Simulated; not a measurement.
# Simulated STM of Zr2COF MXene, 3 layers, AA

Wanted: filled- and empty-state images of Zr2COF MXene, 3 layers, AA.

Program: an electronic-structure code. Level of theory: plane-wave DFT, PBE-D3(BJ), built-in PAW, in the first sound run; inputs show where later runs differ. Results are calculated unless marked as measured.

## (1) The starting structure

The cell holds 15 atoms: 3 F, 6 Zr, 3 C and 3 O. Its edges and angles: a = 3.289 Å, b = 3.289 Å, c = 70.815 Å, α = 90.0°, β = 90.0°, γ = 120.0°. Vacuum lies along c.

## (2) Relaxing the slab

The starting cell is a guess, so the in-plane lattice and the atoms are relaxed first, with the slab cut off from its images along the normal.

input.yaml reads:

```yaml
crystal:
  lattice:
    - [3.289, 0.0, 0.0]
    - [-1.6445, 2.848357553, 0.0]
    - [0.0, 0.0, 70.8154437989]
  atoms:
    - { symbol: F, position: [0.3333333333, 0.6666666667, 0.3593848832] }
    - { symbol: Zr, position: [0.6666666667, 0.3333333333, 0.3734720565], spin: 1.0 }
    - { symbol: C, position: [0.0, 0.0, 0.3917978864] }
    - { symbol: Zr, position: [0.3333333333, 0.6666666667, 0.4101237162], spin: 1.0 }
    - { symbol: O, position: [0.6666666667, 0.3333333333, 0.4267686959] }
    - { symbol: F, position: [0.3333333333, 0.6666666667, 0.4663080936] }
    - { symbol: Zr, position: [0.6666666667, 0.3333333333, 0.4803952669], spin: -1.0 }
    - { symbol: C, position: [0.0, 0.0, 0.4987210968] }
    - { symbol: Zr, position: [0.3333333333, 0.6666666667, 0.5170469266], spin: -1.0 }
    - { symbol: O, position: [0.6666666667, 0.3333333333, 0.5336919064] }
    - { symbol: F, position: [0.3333333333, 0.6666666667, 0.5732313041] }
    - { symbol: Zr, position: [0.6666666667, 0.3333333333, 0.5873184774], spin: 1.0 }
    - { symbol: C, position: [0.0, 0.0, 0.6056443073] }
    - { symbol: Zr, position: [0.3333333333, 0.6666666667, 0.6239701371], spin: 1.0 }
    - { symbol: O, position: [0.6666666667, 0.3333333333, 0.6406151168] }
  periodic: [true, true, false]
magnetization:
  spin_polarized: true
kpoints:
  mp_grid: { grid: [10, 10, 1] }
hamiltonian:
  xc: pbe
  dispersion: d3bj
scf:
  occupations: { method: fermi_dirac, width: 0.05 }
  convergence: { dr2_threshold: 1.0e-09 }
relax:
  f_tol: 0.015
  max_steps: 90
  cell: {}
output:
  write_potential: true
  write_density: true
  volumetric_format: npy
```

The run is started by

```bash
dft run input.yaml --threads 4 --pin off --max-ram 12288MiB --backend cpu --events-out ev --progress --plain --runs-dir out
```

Numbers of over 12 decimals in the logs are rounded to 6 here.

What it wrote:

```text
Warning: relax.cell: scf.convergence.dr2_threshold = 1e-9 eV is looser than the 1.67610167041e-10 eV advised for a relaxation that steers and ends on the stress (1e-10 eV for each atom of the cell: 15, times the square of relax.cell.stress_2d_tol = 0.05 N/m over 29.9 Å (the atoms' height at the walk's start and 5 Å past either face), 1.671e-2 GPa, over a crystal's default 0.05). What an SCF threshold leaves in a stress goes as its square root, and in the free energy as the threshold itself, and one threshold admits the most on a small cell: [figures from the program's tests cut] Set scf.convergence.dr2_threshold to 1.67610167041e-10 eV or tighter. [rest of the remark cut]
Engine: dft, aarch64-unknown-linux-gnu
Pseudopotentials: kind: paw
Pseudopotential: F, paw, valence charge 7, recommended cutoff 420 eV (normal), F.paw
Pseudopotential: Zr, paw, valence charge 12, recommended cutoff 420 eV (normal), Zr.paw
Pseudopotential: C, paw, valence charge 4, recommended cutoff 420 eV (normal), C.paw
Pseudopotential: O, paw, valence charge 6, recommended cutoff 420 eV (normal), O.paw
Functional definition: PBE
  parameter kappa = 0.804
  parameter beta = 0.066725
  exchange = pbe_x(kappa = kappa, mu = beta*pi^2/3)
  correlation = pbe_c(beta = beta)
Crystal: 15 atoms, lattice volume = 663.417 Å³
Basis set: ecut = 420 eV, 13209 PW (Γ), exchange–correlation on 48×48×960 points (8 copies of the dense FFT grid, shifted against one another)
Bands: 80, of which v1, the nominal top of the filled ones, is band 62 counted from 1 (61 counted from 0)
Symmetry: 6 space group operations
Space group: P3m1 (ITA 156), of the structure as read, at distance tolerance 8.7e-5 Å
Magnetic group: BNS 156.49 (UNI 1279), of the structure as read, at distance tolerance 8.7e-5 Å
k-points: 14 of 100 (time reversal used)
Non-local potential: F, projectors of the file, l = 0: 2, l = 1: 2, l = 2: 1
Non-local potential: Zr, projectors of the file, l = 0: 3, l = 1: 2, l = 2: 2, l = 3: 2
Non-local potential: C, projectors of the file, l = 0: 2, l = 1: 2, l = 2: 1
Non-local potential: O, projectors of the file, l = 0: 2, l = 1: 2, l = 2: 1
PAW form: soft (Blöchl's): semilocal exchange-correlation on the pseudo side does not see the compensation charge
PAW one-centre angular grid: F, 110 points (default); XC on 64 Gauss nodes
PAW one-centre angular grid: Zr, 590 points (default); XC on 64 Gauss nodes
PAW one-centre angular grid: C, 110 points (default); XC on 64 Gauss nodes
PAW one-centre angular grid: O, 110 points (default); XC on 64 Gauss nodes
Initial density: superposition of atomic densities (neutral atoms: chi_scale 0, normalization atom)
Starting moments: Σ|m| = 6 μB on 6 of 15 sites
Initial wavefunctions: pseudopotential atomic-orbital guess
Functional: x = pbe(κ = 0.804, μ = 0.219515), c = pbe(β = 0.066725)
SCF iter   1: F=—  HF=-30018.192280 eV  |F-HF|=—  |Δ(HF+E_count)|=         —  Δρ=4.15e-2 (↑4.15e-2 ↓4.08e-2)  dr2=8.97e1  dr2_m=5.61e-1  M=0.463 μB ∫|m|=1.843 μB  β_m=0.30  ethr=3.10e-3  ⟨swp⟩=10.5  Hψ=14522  notcnv=0  defer=34
Mixer restart at iter 1: flushing history
preconditioner: auto → LDOS  [metal: Δε(μ)=0.102 eV  Ē_g=10.583 eV  σ=0.050 eV  W_gap=0.45  n_scr=46 (ndim 8)  ℏωp=12.0 eV  f_vac=0.674  D(μ)=3.26/eV (n_scr^D=20)]
spin=Collinear: LDOS preconditioning applied to the charge; magnetization (m = ρ↑ − ρ↓) channel mixes plain (no charge-response kernel on spin).
SCF iter   2: F=—  HF=-30004.008050 eV  |F-HF|=—  |Δ(HF+E_count)|=    1.42e1  Δρ=1.77e-2 (↑1.77e-2 ↓1.71e-2)  dr2=2.02e1  dr2_m=3.15e-1  M=0.348 μB ∫|m|=1.531 μB  β_m=0.39  ethr=3.10e-3  ⟨swp⟩=5.6  Hψ=5999  notcnv=0  defer=268
SCF iter   3: F=—  HF=-30001.745522 eV  |F-HF|=—  |Δ(HF+E_count)|=    2.26e0  Δρ=7.16e-3 (↑7.14e-3 ↓7.16e-3)  dr2=1.56e0  dr2_m=8.37e-2  M=0.278 μB ∫|m|=1.094 μB  β_m=0.56  ethr=3.10e-3  ⟨swp⟩=6.3  Hψ=5190  notcnv=0  defer=248
SCF iter   4: F=—  HF=-30002.023126 eV  |F-HF|=—  |Δ(HF+E_count)|=   2.78e-1  Δρ=2.14e-3 (↑2.14e-3 ↓1.83e-3)  dr2=7.53e-2  dr2_m=1.15e-2  M=0.120 μB ∫|m|=0.587 μB  β_m=0.62  ethr=1.27e-3  ⟨swp⟩=6.8  Hψ=4750  notcnv=0  defer=236
SCF iter   5: F=—  HF=-30002.092943 eV  |F-HF|=—  |Δ(HF+E_count)|=         —  Δρ=1.11e-3 (↑1.11e-3 ↓1.08e-3)  dr2=2.93e-2  dr2_m=5.49e-3  M=0.027 μB ∫|m|=0.238 μB  β_m=0.62  ethr=6.12e-5  ⟨swp⟩=5.9  Hψ=5702  notcnv=0  defer=236
SCF iter   6: F=—  HF=-30002.097112 eV  |F-HF|=—  |Δ(HF+E_count)|=   4.17e-3  Δρ=6.07e-4 (↑6.07e-4 ↓5.75e-4)  dr2=2.73e-3  dr2_m=1.83e-3  M=0.015 μB ∫|m|=0.160 μB  β_m=0.81  ethr=2.38e-5  ⟨swp⟩=2.9  Hψ=3157  notcnv=0  defer=230
SCF iter   7: F=—  HF=-30002.100223 eV  |F-HF|=—  |Δ(HF+E_count)|=   3.11e-3  Δρ=1.97e-4 (↑1.38e-4 ↓1.97e-4)  dr2=1.44e-4  dr2_m=1.34e-4  M=0.002 μB ∫|m|=0.038 μB  β_m=0.91  ethr=2.22e-6  ⟨swp⟩=3.9  Hψ=4946  notcnv=0  defer=235
SCF iter   8: F=—  HF=-30002.100416 eV  |F-HF|=—  |Δ(HF+E_count)|=   1.93e-4  Δρ=9.15e-5 (↑9.15e-5 ↓5.47e-5)  dr2=1.59e-4  dr2_m=1.32e-5  M=0.000 μB ∫|m|=0.012 μB  β_m=0.84  ethr=1.17e-7  ⟨swp⟩=4.0  Hψ=5623  notcnv=0  defer=225
SCF iter   9: F=—  HF=-30002.100419 eV  |F-HF|=—  |Δ(HF+E_count)|=   2.17e-6  Δρ=2.84e-5 (↑2.04e-5 ↓2.84e-5)  dr2=1.79e-5  dr2_m=6.88e-7  M=-0.000 μB ∫|m|=0.001 μB  β_m=0.84  ethr=1.17e-7  ⟨swp⟩=3.2  Hψ=4016  notcnv=0  defer=225
SCF iter  10: F=—  HF=-30002.100407 eV  |F-HF|=—  |Δ(HF+E_count)|=   1.17e-5  Δρ=1.46e-5 (↑1.46e-5 ↓1.06e-5)  dr2=7.10e-6  dr2_m=1.64e-7  M=-0.000 μB ∫|m|=0.001 μB  β_m=0.73  ethr=1.45e-8  ⟨swp⟩=3.0  Hψ=4716  notcnv=0  defer=222
SCF iter  11: F=—  HF=-30002.100407 eV  |F-HF|=—  |Δ(HF+E_count)|=   2.42e-7  Δρ=4.74e-6 (↑4.74e-6 ↓4.09e-6)  dr2=3.84e-7  dr2_m=3.48e-8  M=-0.000 μB ∫|m|=0.001 μB  β_m=0.72  ethr=5.77e-9  ⟨swp⟩=3.0  Hψ=3871  notcnv=0  defer=222
SCF iter  12: F=—  HF=-30002.100407 eV  |F-HF|=—  |Δ(HF+E_count)|=   1.15e-7  Δρ=1.50e-6 (↑1.50e-6 ↓1.16e-6)  dr2=3.80e-8  dr2_m=3.73e-9  M=-0.000 μB ∫|m|=0.000 μB  β_m=0.69  ethr=3.12e-10  ⟨swp⟩=3.3  Hψ=4961  notcnv=0  defer=222
SCF iter  13: F=—  HF=-30002.100407 eV  |F-HF|=—  |Δ(HF+E_count)|=   5.54e-8  Δρ=4.93e-7 (↑4.93e-7 ↓4.70e-7)  dr2=5.48e-9  dr2_m=7.76e-10  M=-0.000 μB ∫|m|=0.000 μB  β_m=0.70  ethr=3.09e-11  ⟨swp⟩=3.5  Hψ=4650  notcnv=0  defer=222
SCF iter  14: F=—  HF=-30002.100407 eV  |F-HF|=—  |Δ(HF+E_count)|=   2.03e-8  Δρ=2.45e-7 (↑1.42e-7 ↓2.45e-7)  dr2=8.77e-10  dr2_m=1.34e-10  M=-0.000 μB ∫|m|=0.000 μB  β_m=0.72  ethr=1.00e-12  ⟨swp⟩=9.7  Hψ=18188  notcnv=0
[...]
SCF iter   1: F=—  HF=-30004.285850 eV  |F-HF|=—  |Δ(HF+E_count)|=         —  Δρ=4.32e-6 (↑4.32e-6 ↓4.31e-6)  dr2=8.08e-8  dr2_m=7.17e-12  M=0.000 μB ∫|m|=0.000 μB  β_m=0.65  ethr=7.87e-8  ⟨swp⟩=7.1  Hψ=25378  notcnv=0
preconditioner: auto → LDOS  [metal: Δε(μ)=0.000 eV  Ē_g=9.252 eV  σ=0.050 eV  W_gap=0.00  n_scr=40 (ndim 8)  ℏωp=12.0 eV  f_vac=0.700  D(μ)=4.50/eV (n_scr^D=24)]
spin=Collinear: LDOS preconditioning applied to the charge; magnetization (m = ρ↑ − ρ↓) channel mixes plain (no charge-response kernel on spin).
SCF iter   2: F=—  HF=-30004.285578 eV  |F-HF|=—  |Δ(HF+E_count)|=   2.72e-4  Δρ=1.62e-6 (↑1.62e-6 ↓1.62e-6)  dr2=2.92e-8  dr2_m=2.94e-12  M=0.000 μB ∫|m|=0.000 μB  β_m=0.47  ethr=6.57e-11  ⟨swp⟩=5.0  Hψ=7473  notcnv=0
SCF iter   3: F=—  HF=-30004.285578 eV  |F-HF|=—  |Δ(HF+E_count)|=   2.09e-8  Δρ=8.31e-7 (↑8.31e-7 ↓8.31e-7)  dr2=3.77e-9  dr2_m=1.76e-12  M=0.000 μB ∫|m|=0.000 μB  β_m=0.63  ethr=2.38e-11  ⟨swp⟩=2.9  Hψ=3762  notcnv=0
SCF iter   4: F=—  HF=-30004.285578 eV  |F-HF|=—  |Δ(HF+E_count)|=   5.56e-9  Δρ=9.77e-8 (↑9.77e-8 ↓9.35e-8)  dr2=1.74e-9  dr2_m=3.06e-13  M=0.000 μB ∫|m|=0.000 μB  β_m=0.62  ethr=3.06e-12  ⟨swp⟩=3.2  Hψ=4619  notcnv=0
SCF iter   5: F=-30004.285578 eV  HF=-30004.285578 eV  |F-HF|=8.22e-10  |Δ(HF+E_count)|=   2.65e-9  Δρ=2.53e-8 (↑2.53e-8 ↓2.48e-8)  dr2=2.73e-10  dr2_m=1.17e-13  M=0.000 μB ∫|m|=0.000 μB  ethr=1.00e-12  ⟨swp⟩=16.7  Hψ=16703  notcnv=0
the starting moments were not kept: the SCF closed with an absolute magnetisation of 1.5e-6 μB, where they sum to 6 μB in size (6 sites). That is at most 0.1 of that sum. Measured as dr2_m measures the in/out step, that magnetisation stands 8.2e-14 eV from none, at or under the dr2_threshold of 1.0e-9 eV: it is no larger than a step whose dr2_m would equal this threshold.
SCF 10 converged in 5 iterations: F = -30004.285578 eV  dr2 = 2.73e-10
relax step  10: F+E_penalty+E_count = -30004.28557788 eV  Δ(F+E_penalty+E_count) = +9.958e-4 eV  max|allowed force component| = 4.528e-3 eV/Å  Δτ_max = 0.0000 Å  P = +0.004 N/m  Ω = 662.199 Å³  fix = [c, alpha, beta]  reactions: c +0.000 N/m  stress off target by 4.14e-3 N/m on what of the cell is left free  SCF on the basis re-selected at this cell (its energy is not comparable with the rows above)  (5 SCF iters)
basis re-selected at this cell: Δ(F+E_penalty+E_count) = +9.958e-4 eV, ΔP = -0.002 N/m vs the last step (what re-selecting the basis moved, of the pressure what is left beyond the Pulay correction that the steps carried, after the strain that the cell walked since its last selection, with what the two solves' SCF thresholds leave and, on support functions, any second-order correction that the steps lacked; it is no m [...]
WARN: The output density's exchange-correlation potential varies sharply where the density is thin. Do not read a vacuum level from v_tot or v_xc, or from such a field of the output density. On a cell that repeats whose density bears no net charge and no dipole along the vacuum's axis use v_es (v_loc + v_h of the components); under efield.dipole_correction with no amplitude use v_es + v_field, which holds any externa [...]
SCF converged after 5 iterations
Magnetization: 0.0000 μB (61.5000 up, 61.5000 down)
Absolute magnetization: 0.0000 μB (∫|ρ↑−ρ↓|, with the PAW one-centre terms)
Spin contamination: 0.0000 ħ² per cell (⟨S²⟩ above its minimum at these occupations)
Per-site moments (μB) at R_I (Å): [(3.0786727029656238e-9, 0.953509), (5.450574408791851e-8, 0.932734), (-6.746775426085475e-8, 0.932734), (1.918377894280823e-8, 0.884114), (-4.734545210083314e-9, 0.884114), (7.944043277704304e-10, 0.930129), (-1.0667769515154166e-7, 0.930129), (1.1698516039134318e-7, 0.934455), (-3.879047435306269e-8, 0.884173), (-1.0730161299880278e-8, 0.884173), (3.327538012019519e-9, 0.929669), (1.4135324525081826e-7, 0.929669), (-1.4053847954258474e-7, 0.933898), (4.554428437448317e-8, 0.876576), (2.5736716929456062e-8, 0.876576)]
Free energy (F): -30004.285578 eV
Harris-Foulkes:  -30004.285578 eV  (|F-HF|=8.22e-10)
Internal energy: -30004.248751 eV  (E = F + TS)
E sigma→0 (E₀):  -30004.267164 eV
Entropy (-TS):   -0.036827 eV (-2.455 meV/atom)
Fermi energy:    -4.413730 eV
--- Per-component energies (eV) ---
  E_band       = -2739.587684
  E_kinetic    = 3424.789258
  E_local      = -1603187.443995  (includes V_loc(G=0)·N_el)
  E_nonlocal   = 910.173598
  E_hartree    = 799420.180973
  E_xc         = -1586.107306
  E_vxc        = -1928.318999  (∫ρ·V_xc dr)
  E_paw        = -19091.444303  (= ΣΔE_a)
  E_vpaw       = -799.156143  (= ΣTr[D̂ρ^β])
  E_aug_tail   = 0.013637  (compensation charges beyond the density's cutoff)
  E_ewald      = 790109.418938
  E_disp       = -3.829550  (pairwise vdW)
  E_smearing   = -0.036827  (= −TS)
  E_closure    = -0.000000  (closes the sum)
  Σ components = -30004.285578   (vs F -30004.285578, Δ=0.00e0)
--- Forces (eV/Å), atoms counted from 1 ---
  atom   1  F      0.00000000     0.00000000     0.00022269
  atom   2  Zr     0.00000000     0.00000000     0.00356252
  atom   3  C      0.00000000     0.00000000    -0.00342311
  atom   4  Zr     0.00000000    -0.00000000    -0.00347368
  atom   5  O      0.00000000    -0.00000000     0.00452788
  atom   6  F      0.00000000     0.00000000    -0.00049916
  atom   7  Zr     0.00000000     0.00000000    -0.00127908
  atom   8  C     -0.00000000     0.00000000     0.00188783
  atom   9  Zr     0.00000000    -0.00000000    -0.00271999
  atom  10  O      0.00000000    -0.00000000     0.00215492
  atom  11  F      0.00000000     0.00000000    -0.00093432
  atom  12  Zr    -0.00000000     0.00000000    -0.00215745
  atom  13  C      0.00000000     0.00000000     0.00019744
  atom  14  Zr     0.00000000    -0.00000000     0.00108416
  atom  15  O     -0.00000000    -0.00000000     0.00085091
  max |Σ_I F_I| component: 1.55e-6 eV/Å
--- 2D stress c σ (N/m, compression-positive) ---
        0.004139      -0.000000       0.000000
       -0.000000       0.004139      -0.000000
        0.000000      -0.000000       0.000000
  P = ½ c Tr σ = 0.0041 N/m
--- Band table (eV; the first three rows and the last of 28) ---
  k-point 0 ↑: bands = [... 58 lower, -6.4788, -6.4788, -3.7589, -3.7589, -3.7189, -3.7189, -3.7062, -3.7062, ... 14 higher]
  k-point 1 ↑: bands = [... 58 lower, -6.6245, -6.5865, -4.0394, -4.0071, -3.9646, -3.5788, -3.5492, -3.5207, ... 14 higher]
  k-point 2 ↑: bands = [... 58 lower, -6.8194, -6.7871, -4.5625, -4.4959, -4.4138, -3.2220, -3.1029, -3.0799, ... 14 higher]
  k-point 13 ↓: bands = [... 58 lower, -7.5889, -7.5007, -3.6886, -3.6487, -3.6183, -3.1545, -3.0277, -2.8638, ... 14 higher]
  the weakly bound empty levels are not read free of the cell's end (no_gap_told)
--- Relaxed structure (9 steps of the walk, 9 accepted, 1 SCFs on fresh bases) ---
  F+E_penalty+E_count = -30004.28557788 eV   max|allowed force component| = 4.528e-3 eV/Å   (the final SCF, on the basis selected at the relaxed cell)
  cell:  # Å, volume = 662.1989 Å³
    - [3.285980, -2.2351626345707256e-19, 0]
    - [-1.642990, 2.845742, 0]
    - [0, 0, 70.8154437989]
  atoms:
    - { symbol: F, position: [0.333333, 0.666667, 0.365949] }
    - { symbol: Zr, position: [0.666667, 0.333333, 0.384598] }
    - { symbol: C, position: [0, 0, 0.401971] }
    - { symbol: Zr, position: [0.333333, 0.666667, 0.421768] }
    - { symbol: O, position: [0.666667, 0.333333, 0.435850] }
    - { symbol: F, position: [0.333333, 0.666667, 0.464330] }
    - { symbol: Zr, position: [0.666667, 0.333333, 0.481539] }
    - { symbol: C, position: [0, 0, 0.499020] }
    - { symbol: Zr, position: [0.333333, 0.666667, 0.518809] }
    - { symbol: O, position: [0.666667, 0.333333, 0.532896] }
    - { symbol: F, position: [0.333333, 0.666667, 0.561382] }
    - { symbol: Zr, position: [0.666667, 0.333333, 0.578562] }
    - { symbol: C, position: [0, 0, 0.596009] }
    - { symbol: Zr, position: [0.333333, 0.666667, 0.616145] }
    - { symbol: O, position: [0.666667, 0.333333, 0.629664] }
```

Elapsed: 17 min, on 4 threads of Arm Neoverse N1, shared host; peak memory 2.2 GiB; 69 min of CPU time.

Step by step:

| step | energy less that of the first step (eV) | largest force component (eV/Å) | volume (Å³) |
| --- | --- | --- | --- |
| 1 | 0.0000 | 4.1491 | 663.42 |
| 2 | -1.8971 | 2.0098 | 657.91 |
| 3 | -2.0727 | 0.3307 | 659.31 |
| 4 | -2.1088 | 0.2110 | 658.39 |
| 5 | -2.1502 | 0.2221 | 654.94 |
| 6 | -2.1783 | 0.1217 | 659.95 |
| 7 | -2.1853 | 0.1009 | 661.95 |
| 8 | -2.1854 | 0.0324 | 662.77 |
| 9 | -2.1862 | 0.0045 | 662.20 |
| 10* | -2.1852 | 0.0045 | 662.20 |

Relaxation steps marked * repeat the geometry before them on a plane-wave basis chosen anew for their cell, so energy and pressure can jump there.

Forces are held to the 6 operations that the run works with; a distortion that breaks them can't arise in this run.

| cell as run | before | after | change |
| --- | --- | --- | --- |
| a (Å) | 3.289 | 3.286 | -0.1 % |
| b (Å) | 3.289 | 3.286 | -0.1 % |

The atoms that moved most (Å, along periodic axes as changes of fractional coordinates times the final cell, across vacuum about the mean position):

| atom | dx | dy | dz | length |
| --- | --- | --- | --- | --- |
| F11 | 0.000 | 0.000 | -0.839 | 0.839 |
| Zr4 | 0.000 | 0.000 | 0.825 | 0.825 |
| Zr2 | 0.000 | 0.000 | 0.788 | 0.788 |
| O15 | 0.000 | 0.000 | -0.776 | 0.776 |
| C3 | 0.000 | 0.000 | 0.720 | 0.720 |
| C13 | 0.000 | 0.000 | -0.682 | 0.682 |
| O5 | 0.000 | 0.000 | 0.643 | 0.643 |
| Zr12 | 0.000 | 0.000 | -0.620 | 0.620 |

Numbers from this step:

```yaml
energy_at_zero_smearing: -30004.2672 eV
```

The lattice constant a goes from 3.289 to 3.286 Å.

(Continued in part 2 of 3.)

[Logs are printed without paths, hosts, clocks, repeated set-up lines and the standing remarks that a program may print on its own settings, such as how far it seeks lower states.]

[Hosts, paths, dates, database ids (printed as entryN), source tags and the programs' standing remarks are cut or masked in the printed files.]
